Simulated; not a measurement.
# I(V) of Al(100) / 4 layers LiH / Fe(100), part 2 of 2

How does Al(100) / 4 layers LiH / Fe(100) conduct as the bias rises, and where does the voltage fall?

unnamed code; plane-wave DFT, PBE+D3(BJ), PAW files, collinear spin; relaxation of a short slab with its lowest layers held; PAW set soft_1 (the session's first sound run).

So far. Step 2 (Relaxing the junction's middle): The largest force component on a free atom ends at 0.028 eV/Å, under the tolerance of 0.03, after 18 steps.

**3. Current against voltage**

Bulk layers are now laid under and over the relaxed middle, so that the leads repeat exactly. The density is solved on a 7×7 mesh with one point along the slab's normal, since vacuum closes the cell; the transmission takes a finer 20×20 mesh, because tunnelling weighs small parts of the zone. The current is taken at 300 K, and the energy step of 0.036 eV resolves that Fermi function; the density is filled with the wider smearing of 0.1 eV, which the coarser mesh needs. The outer part of each lead acts as a reservoir. Both signs of the bias are run because the two electrodes differ.

This step: plane-wave DFT, PBE, PAW files, collinear spin; density and current solved under bias between two reservoirs (Landauer), middle relaxed in a short slab, bulk layers laid on; PAW set soft_1.

System of this step: Al(100) / 4 layers LiH / Fe(100). The cell holds 36 atoms: 13 Al, 4 H, 4 Li and 15 Fe. Cell: a = 2.862 Å, b = 2.862 Å, c = 68.367 Å, α = 90.0°, β = 90.0°, γ = 90.0°. It derives from LiH and Al and Fe. Regions: left lead, 13 atoms (13 Al); barrier, 8 atoms (4 H and 4 Li); right lead, 15 atoms (15 Fe). Vacuum lies along c.

Input file input.yaml:

```yaml
crystal:
  lattice:
    - [2.862347037, 0.0, 0.0]
    - [0.0, 2.862347037, 0.0]
    - [0.0, 0.0, 68.3667877647]
  atoms:
    - { symbol: Al, position: [0.0, 0.0, 0.1023888971] }
    - { symbol: Al, position: [0.5, 0.5, 0.131993696] }
    - { symbol: Al, position: [0.0, 0.0, 0.1615984948] }
    - { symbol: Al, position: [0.5, 0.5, 0.1912032937] }
    - { symbol: Al, position: [0.0, 0.0, 0.2208080925] }
    - { symbol: Al, position: [0.5, 0.5, 0.2504128914] }
    - { symbol: Al, position: [0.0, 0.0, 0.2800176903] }
    - { symbol: Al, position: [0.5, 0.5, 0.3096224891] }
    - { symbol: Al, position: [0.0, 0.0, 0.339227288] }
    - { symbol: Al, position: [0.5, 0.5, 0.3688320868] }
    - { symbol: Al, position: [0.0, 0.0, 0.3984368857] }
    - { symbol: Al, position: [0.5, 0.5, 0.4290159836] }
    - { symbol: Al, position: [0.0, 0.0, 0.4592504567] }
    - { symbol: H, position: [0.0, 0.0, 0.494852466] }
    - { symbol: Li, position: [0.5, 0.5, 0.4931146654] }
    - { symbol: H, position: [0.5, 0.5, 0.5233237071] }
    - { symbol: Li, position: [0.0, 0.0, 0.5225423777] }
    - { symbol: H, position: [0.0, 0.0, 0.5519661135] }
    - { symbol: Li, position: [0.5, 0.5, 0.5507353278] }
    - { symbol: H, position: [0.5, 0.5, 0.5799077407] }
    - { symbol: Li, position: [0.0, 0.0, 0.5794086341] }
    - { symbol: Fe, position: [0.5, 0.5, 0.6049505006], spin: 3.0 }
    - { symbol: Fe, position: [0.0, 0.0, 0.6242860472], spin: 3.0 }
    - { symbol: Fe, position: [0.5, 0.5, 0.6453110515], spin: 3.0 }
    - { symbol: Fe, position: [0.0, 0.0, 0.6663360557], spin: 3.0 }
    - { symbol: Fe, position: [0.5, 0.5, 0.68736106], spin: 3.0 }
    - { symbol: Fe, position: [0.0, 0.0, 0.7083860643], spin: 3.0 }
    - { symbol: Fe, position: [0.5, 0.5, 0.7294110686], spin: 3.0 }
    - { symbol: Fe, position: [0.0, 0.0, 0.7504360729], spin: 3.0 }
    - { symbol: Fe, position: [0.5, 0.5, 0.7714610772], spin: 3.0 }
    - { symbol: Fe, position: [0.0, 0.0, 0.7924860814], spin: 3.0 }
    - { symbol: Fe, position: [0.5, 0.5, 0.8135110857], spin: 3.0 }
    - { symbol: Fe, position: [0.0, 0.0, 0.83453609], spin: 3.0 }
    - { symbol: Fe, position: [0.5, 0.5, 0.8555610943], spin: 3.0 }
    - { symbol: Fe, position: [0.0, 0.0, 0.8765860986], spin: 3.0 }
    - { symbol: Fe, position: [0.5, 0.5, 0.8976111029], spin: 3.0 }
magnetization:
  spin_polarized: true
kpoints:
  mp_grid: { grid: [7, 7, 1] }
hamiltonian:
  xc: pbe
  pseudopotentials: { kind: paw, paw: { folder: soft_1 } }
scf:
  occupations: { method: fermi_dirac, width: 0.1 }
  max_iter: 80
output:
  current_voltage:
    leads: [[4, 6], [29, 31]]
    bias: [0.5, -0.5, 1.0, -1.0]
    kmesh: [20, 20]
    de: 0.036
    electrode_ends: [12, 21]
  write_potential: true
  write_density: true
  volumetric_format: npy
  elf: true
```

Command:

```sh
dft run input.yaml --threads 4 --pin off --max-ram 15360MiB --backend cpu --events-out ev --progress --plain --runs-dir out
```

Numbers of over 12 decimals in the logs are rounded to 6 here.

The program printed:

```text
[...]
Crystal: 36 atoms, lattice volume = 560.131 Å³
Basis set: ecut = 420 eV, 10945 PW (Γ)
Bands: 206, of which v1, the nominal top of the filled ones, is band 148 counted from 1 (147 counted from 0)
Symmetry: 8 space group operations
[...]
k-points: 10 of 49
[...]
Starting moments: Σ|m| = 45 μB on 15 of 36 sites
[...]
SCF iter   1: F=—  HF=-75076.710795 eV  |F-HF|=—  |Δ(HF+E_count)|=         —  Δρ=4.64e-2 (↑4.64e-2 ↓3.48e-2)  dr2=6.83e2  dr2_m=5.26e0  M=34.690 μB ∫|m|=35.376 μB  β_m=0.30  ethr=3.10e-3  ⟨swp⟩=9.6  Hψ=20195  notcnv=0  defer=107
[...]
SCF iter  19: F=-75077.797395 eV  HF=-75077.797395 eV  |F-HF|=7.23e-8  |Δ(HF+E_count)|=   5.27e-9  Δρ=7.58e-7 (↑4.64e-7 ↓7.58e-7)  dr2=7.35e-8  dr2_m=4.03e-10  M=34.866 μB ∫|m|=36.656 μB  ethr=1.19e-11  ⟨swp⟩=14.4  Hψ=19872  notcnv=0
SCF 1 converged in 19 iterations: F = -75077.797395 eV  dr2 = 7.35e-8
[...]
bias +0 V, iteration  1: dr2 3.33e-1 eV, mean Fermi level 8.2034 eV
bias +0 V, iteration  2: dr2 1.87e-1 eV, mean Fermi level 8.2034 eV
bias +0 V, iteration  3: dr2 2.28e-3 eV, mean Fermi level 8.1973 eV
bias +0 V, iteration  4: dr2 5.17e-4 eV, mean Fermi level 8.1995 eV
bias +0 V, iteration  5: dr2 8.10e-4 eV, mean Fermi level 8.1994 eV
bias +0 V, iteration  6: dr2 2.42e-4 eV, mean Fermi level 8.1995 eV
bias +0 V, iteration  7: dr2 2.42e-3 eV, mean Fermi level 8.1993 eV
bias +0 V, iteration  8: dr2 2.80e-4 eV, mean Fermi level 8.1993 eV
bias +0 V, iteration  9: dr2 1.13e-4 eV, mean Fermi level 8.1992 eV
bias +0 V, iteration 10: dr2 1.56e-5 eV, mean Fermi level 8.1995 eV
bias +0 V, iteration 11: dr2 4.88e-6 eV, mean Fermi level 8.1994 eV
bias +0 V, iteration 12: dr2 1.07e-5 eV, mean Fermi level 8.1994 eV
bias +0 V, iteration 13: dr2 2.30e-5 eV, mean Fermi level 8.1993 eV
bias +0 V, iteration 14: dr2 2.30e-5 eV, mean Fermi level 8.1995 eV
bias +0 V, iteration 15: dr2 5.22e-6 eV, mean Fermi level 8.1994 eV
bias +0 V, iteration 16: dr2 2.53e-6 eV, mean Fermi level 8.1994 eV
bias +0 V, iteration 17: dr2 6.33e-7 eV, mean Fermi level 8.1994 eV
bias +0 V, iteration 18: dr2 2.02e-7 eV, mean Fermi level 8.1994 eV
bias +0 V, iteration 19: dr2 7.86e-8 eV, mean Fermi level 8.1994 eV
bias +0.5 V, iteration  1: dr2 4.03e2 eV, mean Fermi level 8.3336 eV
bias +0.5 V, iteration  2: dr2 7.72e1 eV, mean Fermi level 8.2564 eV
bias +0.5 V, iteration  3: dr2 5.30e0 eV, mean Fermi level 8.2077 eV
bias +0.5 V, iteration  4: dr2 4.43e-2 eV, mean Fermi level 8.1877 eV
bias +0.5 V, iteration  5: dr2 7.94e-2 eV, mean Fermi level 8.1792 eV
bias +0.5 V, iteration  6: dr2 2.47e-1 eV, mean Fermi level 8.1939 eV
bias +0.5 V, iteration  7: dr2 1.79e-2 eV, mean Fermi level 8.1797 eV
bias +0.5 V, iteration  8: dr2 1.43e-2 eV, mean Fermi level 8.1824 eV
bias +0.5 V, iteration  9: dr2 3.69e-3 eV, mean Fermi level 8.1821 eV
bias +0.5 V, iteration 10: dr2 3.88e-4 eV, mean Fermi level 8.1827 eV
bias +0.5 V, iteration 11: dr2 1.26e-3 eV, mean Fermi level 8.1828 eV
bias +0.5 V, iteration 12: dr2 2.25e-4 eV, mean Fermi level 8.1824 eV
bias +0.5 V, iteration 13: dr2 6.86e-4 eV, mean Fermi level 8.1825 eV
bias +0.5 V, iteration 14: dr2 1.39e-4 eV, mean Fermi level 8.1829 eV
bias +0.5 V, iteration 15: dr2 2.11e-5 eV, mean Fermi level 8.1827 eV
bias +0.5 V, iteration 16: dr2 6.26e-6 eV, mean Fermi level 8.1828 eV
bias +0.5 V, iteration 17: dr2 1.24e-6 eV, mean Fermi level 8.1828 eV
bias +0.5 V, iteration 18: dr2 1.51e-7 eV, mean Fermi level 8.1828 eV
bias +0.5 V, iteration 19: dr2 1.00e-8 eV, mean Fermi level 8.1828 eV
bias -0.5 V, iteration  1: dr2 1.12e-2 eV, mean Fermi level 8.2156 eV
bias -0.5 V, iteration  2: dr2 6.00e-3 eV, mean Fermi level 8.2159 eV
[...]
bias -1 V, iteration  1: dr2 1.10e-2 eV, mean Fermi level 8.2322 eV
bias -1 V, iteration  2: dr2 5.21e-3 eV, mean Fermi level 8.2332 eV
bias -1 V, iteration  3: dr2 2.13e-3 eV, mean Fermi level 8.2337 eV
bias -1 V, iteration  4: dr2 1.58e-4 eV, mean Fermi level 8.2337 eV
bias -1 V, iteration  5: dr2 1.08e-4 eV, mean Fermi level 8.2344 eV
bias -1 V, iteration  6: dr2 4.82e-5 eV, mean Fermi level 8.2341 eV
bias -1 V, iteration  7: dr2 6.34e-6 eV, mean Fermi level 8.2342 eV
bias -1 V, iteration  8: dr2 4.83e-5 eV, mean Fermi level 8.2341 eV
bias -1 V, iteration  9: dr2 1.29e-5 eV, mean Fermi level 8.2342 eV
bias -1 V, iteration 10: dr2 1.58e-6 eV, mean Fermi level 8.2341 eV
bias -1 V, iteration 11: dr2 1.93e-7 eV, mean Fermi level 8.2342 eV
bias -1 V, iteration 12: dr2 3.57e-8 eV, mean Fermi level 8.2342 eV
transmission: 542 of 5412 steps passed
transmission: 1083 of 5412 steps passed
[...]
transmission: 5412 of 5412 steps passed
[...]
SCF converged after 19 iterations
Magnetization: 34.8661 μB (164.9330 up, 130.0670 down)
Absolute magnetization: 36.6577 μB (∫|ρ↑−ρ↓|, with the PAW one-centre terms)
[...]
Per-site moments (μB) at R_I (Å): [(-3.91584766344014e-5, 1.180718), (-3.175704621292298e-5, 1.180718), (-3.719732659021594e-5, 1.180718), (-4.683813628285326e-5, 1.180718), (-4.701625467815721e-5, 1.180718), (-4.418670229630714e-5, 1.180718), (-2.8679872755043305e-5, 1.180718), (-1.5721750299464686e-5, 1.180718), (1.0515406580056322e-5, 1.180718), (1.6538740157414972e-5, 1.180718), (1.4387235059345304e-5, 1.180718), [...]
Free energy (F): -75077.797395 eV
[...]
Internal energy: -75077.072524 eV  (E = F + TS)
E sigma→0 (E₀):  -75077.434960 eV
Entropy (-TS):   -0.724872 eV (-20.135 meV/atom)
Fermi energy:    8.200609 eV
[...]
--- Band table (eV; the first three rows and the last of 20) ---
  k-point 0 ↑: bands = [... 144 lower, 7.1818, 7.2505, 7.2614, 7.3577, 7.4533, 7.4533, 7.5042, 7.5047, ... 54 higher]
  k-point 1 ↑: bands = [... 144 lower, 7.1789, 7.2184, 7.2523, 7.2780, 7.2899, 7.4599, 7.4858, 7.5145, ... 54 higher]
  k-point 2 ↑: bands = [... 144 lower, 7.0374, 7.0429, 7.0505, 7.1300, 7.1474, 7.2263, 7.2369, 7.2440, ... 54 higher]
  k-point 9 ↓: bands = [... 144 lower, 9.3848, 9.3855, 9.6659, 9.6706, 9.6758, 9.7345, 9.8035, 9.8188, ... 54 higher]
--- Current–voltage curve ---
  leads      : [4, 6] from 7.00 to 27.24 and [29, 31] from 42.68 to 61.37 Å, reservoirs outside 19.88 and 49.48
  electrodes : end at 31.40 and 41.36 Å
  density    : 254 bands, filled at a thermal energy of 1.000e-1 eV; current at 300 K
  bias (V)   current (A)   every other point   every other energy   edges, levels   drop (V)   electrons moved   misfit (meV)   iterations
        +0      0.0000e0            0.0000e0             0.0000e0        0.0000e0     +0.000            0.00e0           48.3   19
      +0.5     5.0540e-7           5.4189e-7            5.0618e-7      5.2985e-11     +0.497           4.25e-3           48.5   19
      -0.5    -5.2711e-7          -5.3061e-7           -5.2780e-7       1.6398e-9     -0.491          -4.24e-3           48.6   13
        +1     9.8205e-7           1.0030e-6            9.8153e-7       1.4806e-9     +0.994           8.41e-3           48.3   16
        -1    -9.2815e-7          -9.1320e-7           -9.2696e-7       8.7259e-9     -0.986          -8.62e-3           49.2   12
  At 0 V the conductance is 1.1204e-6 S, 1.3675e13 S/m².
```

The job ended after 66 min (4 threads of Arm Neoverse V1, shared host; peak memory 5 GiB).

In the SCF lines HF is the Harris–Foulkes energy and dr2 the Hartree energy of the density residual, in eV; the loop may stop once dr2 is under the threshold and the program's other checks hold. Hψ counts applications of the Hamiltonian.

This step gave:

```
free energy                 : -75077.7974 eV
energy at zero smearing     : -75077.4350 eV
Fermi energy                : 8.201 eV
magnetization               : 34.87 μB
absolute magnetization      : 36.66 μB
conductance at 0 V          : 1.37e13 S/m²
conductance at 0 V per cell : 0.01446 G₀
current at 0.5 V            : 5.05e-7 A
voltage drop at 0.5 V       : 0.4974 V
current at -0.5 V           : -5.27e-7 A
voltage drop at -0.5 V      : -0.4905 V
current at 1 V              : 9.82e-7 A
voltage drop at 1 V         : 0.9945 V
current at -1 V             : -9.28e-7 A
voltage drop at -1 V        : -0.9862 V
cell area                   : 8.193 Å²
```

Cell area 8.193 Å². The current through one cell by bias:

```csv
bias (V),I (μA),current ampere up (μA),current_ampere down (μA)
-1.000,-0.928,-0.854,-0.0743
-0.500,-0.527,-0.502,-0.0247
0.000,0,0,0
0.500,0.505,0.479,0.0268
1.000,0.982,0.930,0.0518
```

Curves for up to five of the biases; the window between the two Fermi levels is ±V/2. Transmission per spin, zone mean, spin up against energy, zero at the mean Fermi level; read off at these points:

```csv
energy (eV),0 V,0.5 V,-0.5 V,1 V,-1 V
-0.792,-,-,-,0.0110,0.00131
-0.720,-,-,-,0.0128,0.00132
-0.648,-,-,-,0.0146,0.00109
-0.540,-,0.0204,0.00840,0.0191,0.00918
-0.468,-,0.0338,0.0161,0.0170,0.00772
-0.396,-,0.0197,0.0124,0.0167,0.00808
-0.324,-,0.0205,0.0168,0.0157,0.00916
-0.252,0.0204,0.0198,0.0177,0.0219,0.0114
-0.144,0.0234,0.0209,0.0206,0.0196,0.0155
-0.072,0.0308,0.0222,0.0226,0.0193,0.0213
0.000,0.0257,0.0247,0.0257,0.0221,0.0221
0.072,0.0258,0.0255,0.0289,0.0244,0.0256
0.144,0.0270,0.0271,0.0306,0.0249,0.0281
0.252,0.0290,0.0285,0.0319,0.0274,0.0321
0.324,-,0.0289,0.0319,0.0290,0.0339
0.396,-,0.0310,0.0328,0.0347,0.0364
0.468,-,0.0327,0.0339,0.0326,0.0365
0.540,-,0.0347,0.0336,0.0335,0.0365
0.648,-,-,-,0.0360,0.0372
0.720,-,-,-,0.0382,0.0377
0.792,-,-,-,0.0411,0.0368
```

Curves for up to five of the biases; the window between the two Fermi levels is ±V/2. Transmission per spin, zone mean, spin down against energy, zero at the mean Fermi level; read off at these points:

```csv
energy (eV),0 V,0.5 V,-0.5 V,1 V,-1 V
-0.792,-,-,-,1.8e-4,2.9e-4
-0.720,-,-,-,1.6e-4,3.6e-4
-0.648,-,-,-,1.1e-4,2.9e-4
-0.540,-,5.0e-4,0.00128,8.9e-4,6.4e-4
-0.468,-,3.0e-4,0.00228,8.8e-4,0.00175
-0.396,-,1.2e-4,0.00233,4.9e-4,0.00139
-0.324,-,0.00152,0.00270,5.9e-4,0.00187
-0.252,3.8e-4,5.8e-4,0.00269,6.1e-4,0.00291
-0.144,1.8e-4,7.7e-4,0.00193,6.7e-4,0.00328
-0.072,4.0e-4,8.7e-4,0.00116,9.2e-4,0.00310
-0.036,0.00123,8.0e-4,6.9e-4,0.00109,0.00302
0.000,0.00100,8.3e-4,4.2e-4,0.00134,0.00271
0.036,0.00298,8.7e-4,4.0e-4,0.00103,0.00250
0.072,0.00133,9.1e-4,3.1e-4,7.3e-4,0.00243
0.144,9.5e-4,0.00107,2.7e-4,0.00149,0.00201
0.252,0.00103,0.00183,0.00147,0.00183,6.8e-4
0.324,-,0.00108,0.00142,0.00203,4.0e-4
0.396,-,0.00192,0.00126,0.00278,4.1e-4
0.468,-,0.00222,0.00131,0.00225,0.00236
0.540,-,0.00234,0.00144,0.00244,0.00814
0.648,-,-,-,0.00296,0.00174
0.720,-,-,-,0.00335,0.00198
0.792,-,-,-,0.00393,0.00229
```

Table of open channels of the leads at 0 V, zone mean by energy, zero at the Fermi level:

```csv
energy (eV),channels left up,channels_left down,channels right up,channels_right down
-0.288,1.54,1.54,2.23,1.40
-0.252,1.57,1.57,2.13,1.10
-0.216,1.55,1.55,2.19,1.04
-0.180,1.55,1.55,2.21,1.02
-0.144,1.59,1.59,2.13,0.995
-0.108,1.53,1.53,2.12,0.985
-0.072,1.57,1.57,2.08,0.965
-0.036,1.57,1.57,2.04,0.955
0.000,1.61,1.61,1.96,0.915
0.036,1.62,1.62,1.82,0.825
0.072,1.65,1.65,1.75,0.82
0.108,1.69,1.69,1.58,0.835
0.144,1.67,1.67,1.39,0.815
0.180,1.70,1.70,1.29,0.835
0.216,1.72,1.72,1.20,0.895
0.252,1.70,1.70,1.12,0.915
0.288,1.72,1.72,1.09,0.885
```

The Hartree potential energy less that at 0 V, planar mean by z:

```csv
z (Å),0.5 V (eV),-0.5 V (eV),1 V (eV),-1 V (eV)
2.5,0.0978,-0.107,0.197,-0.223
5.0,0.209,-0.212,0.418,-0.434
7.5,0.233,-0.231,0.465,-0.457
10.0,0.233,-0.233,0.465,-0.462
12.5,0.232,-0.235,0.465,-0.470
15.0,0.232,-0.231,0.464,-0.462
17.5,0.232,-0.225,0.463,-0.450
20.0,0.232,-0.226,0.463,-0.454
22.5,0.232,-0.228,0.463,-0.461
25.0,0.231,-0.229,0.462,-0.461
27.5,0.230,-0.228,0.458,-0.458
30.0,0.233,-0.231,0.463,-0.463
32.5,0.227,-0.224,0.452,-0.449
35.0,0.0939,-0.0906,0.187,-0.181
37.5,-0.0861,0.0880,-0.171,0.181
40.0,-0.240,0.242,-0.480,0.487
42.5,-0.267,0.266,-0.534,0.535
45.0,-0.266,0.265,-0.532,0.532
47.5,-0.266,0.265,-0.532,0.532
50.0,-0.266,0.265,-0.532,0.531
52.5,-0.266,0.265,-0.531,0.532
55.0,-0.266,0.266,-0.532,0.533
57.5,-0.266,0.266,-0.532,0.534
60.0,-0.267,0.266,-0.533,0.534
62.5,-0.267,0.267,-0.534,0.536
65.0,-0.178,0.175,-0.354,0.351
67.5,-0.0605,0.0549,-0.119,0.106
```

Spin density in the ca plane at fractional y = 0.000, with atoms of Al and H and Li and Fe within 0.2 Å of it.

Ten even steps from '0' (0.0 e/Å³) to '9' (4.3 e/Å³), each cell a mean:
```
00000000000000000000000000037410000374000004
00000000000000000000000000001100000010000000
00000000000000000000000000000000000000000000
00000000000000000000000000000000000000000000
00000000000000000000000000000000000000000000
00000000000000000000000000000000000000000000
00000000000000000000000000014200000242000002
00000000000000000000000000049610001595100015
```
Columns run along c (16.0 Å, from fractional 0.48 to 0.71 of the cell), rows up along a (2.9 Å). Atoms in or near the plane, at fractional coordinates: H at (0.49, 0.00), Li at (0.52, 0.00), H at (0.55, 0.00), Li at (0.58, 0.00), Fe at (0.62, 0.00), Fe at (0.67, 0.00), Fe at (0.71, 0.00).

ELF in the ca plane at fractional y = 0.000, with atoms of Al and H and Li and Fe within 0.2 Å of it. It is the smooth field of the valence electrons, not physical close to the nuclei.

Ten even steps from '0' (0.31 × 1e-1) to '9' (9.99 × 1e-1), each cell a mean:
```
34410025422234201144599994068217999921760133
45542255433345533554379983000005999710000233
55665665555555667763235541000002465300001233
55566655556655567763101110000000111000011223
55566665555555667763112320000001233100011233
45654465444445555663258862000003788510000233
34520135432345311254489994034017999820420133
24303114321234115145699994189318999922981133
```
Columns run along c (16.0 Å, from fractional 0.38 to 0.61 of the cell), rows up along a (2.9 Å). Atoms in or near the plane, at fractional coordinates: Al at (0.40, 0.00), Al at (0.46, 0.00), H at (0.49, 0.00), Li at (0.52, 0.00), H at (0.55, 0.00), Li at (0.58, 0.00).

ELF of down spins in the ca plane at fractional y = 0.000, with atoms of Al and H and Li and Fe within 0.2 Å of it. It is the smooth field of the valence electrons, not physical close to the nuclei.

Values in units of 1e-1, 5 rows by 16 columns, each cell a mean:
```
 3.6  4.1  2.7  3.2  3.8  3.6  3.3  3.0  5.6  9.9  4.6  4.4  4.9  9.9  3.9  3.8
 5.3  5.4  6.0  6.1  5.3  5.4  6.2  7.1  3.4  6.0  2.2  0.5  2.2  6.5  1.7  0.9
 5.9  5.9  6.2  6.1  5.8  6.1  6.3  7.4  2.6  1.7  1.0  1.1  1.0  1.9  0.9  1.6
 4.7  5.0  5.2  5.4  4.8  4.8  5.6  5.9  4.1  8.3  3.2  0.4  3.2  8.8  2.5  0.6
 3.3  3.7  2.6  2.8  3.4  3.2  2.6  3.1  6.1 10.0  4.9  6.9  5.1 10.0  4.4  6.0
```
Columns run along c (16.0 Å, from fractional 0.36 to 0.59 of the cell), rows up along a (2.9 Å). Atoms in or near the plane, at fractional coordinates: Al at (0.40, 0.00), Al at (0.46, 0.00), H at (0.49, 0.00), Li at (0.52, 0.00), H at (0.55, 0.00), Li at (0.58, 0.00).

The biased cycles converged, and the potential of a lead differs from one period to the next by at most 49 meV, within some hundredths of an eV as wanted.

By hand: at 1 V the transmission averages 0.0126 per spin between −V/2 and V/2, so I ≈ G0 T V = 7.748×10⁻⁵ S × 0.0126 × 1 V = 9.8e-7 A, against 9.8e-7 A from the program's sum.

**4. Differences of the sweep**

This step: plane-wave DFT, PBE, PAW files, collinear spin; density and current solved under bias between two reservoirs (Landauer), differences of the sweep; PAW set soft_1.

Table of dI/dV by differences by bias:

```csv
bias (V),dI/dV by differences (G0 a cell)
-0.750,0.0104
-0.250,0.0136
0.250,0.0130
0.750,0.0123
```

Rectification, by row:

```csv
|V| (V),I(+V) / |I(-V)|
0.5,0.9588
1,1.058
```

**5. Results**

```yaml
conductance_at_0_v: 1.4e13 S/m²
current_density_at_minus_1_v: -1.13e13 A/m²
current_density_at_minus_0p5_v: -6.43e12 A/m²
current_density_at_0p5_v: 6.17e12 A/m²
current_density_at_1_v: 1.20e13 A/m²
voltage_drop_at_1_v: 0.994 V
```

In words: The junction passes 1.2e13 A/m² at 1 V and has a conductance of 1.4e13 S/m² at 0 V. With 0.014 G0 per surface cell the junction is in the tunnelling regime. 99.4 % of the bias falls between the cuts in the two leads at 1 V, the rest at the reservoirs. From 0.5 to 1 V in size, I/V changes by a factor of 0.97 on the positive branch (near linear) and 0.88 on the negative one (near linear). At ±1 V the two directions differ by 5.8 % (9.8 % on the half mesh), too little to show a rectification. On every other k-point the current differs by up to 7.2 % (at 0.5 V), a sign, though no proof, that the mesh serves. A semilocal functional makes the barrier's gap too small, which is expected to leave the current too high. One magnetic start was tried, and the two spins conduct in parallel without mixing. The LiH is strained by -0.86 % in plane.

[Logs are printed without paths, hosts, clocks, repeated set-up lines and the standing remarks that a program may print on its own settings, such as how far it seeks lower states.]

[Hosts, paths, dates, database ids (printed as entryN), source tags and the programs' standing remarks are cut or masked in the printed files.]
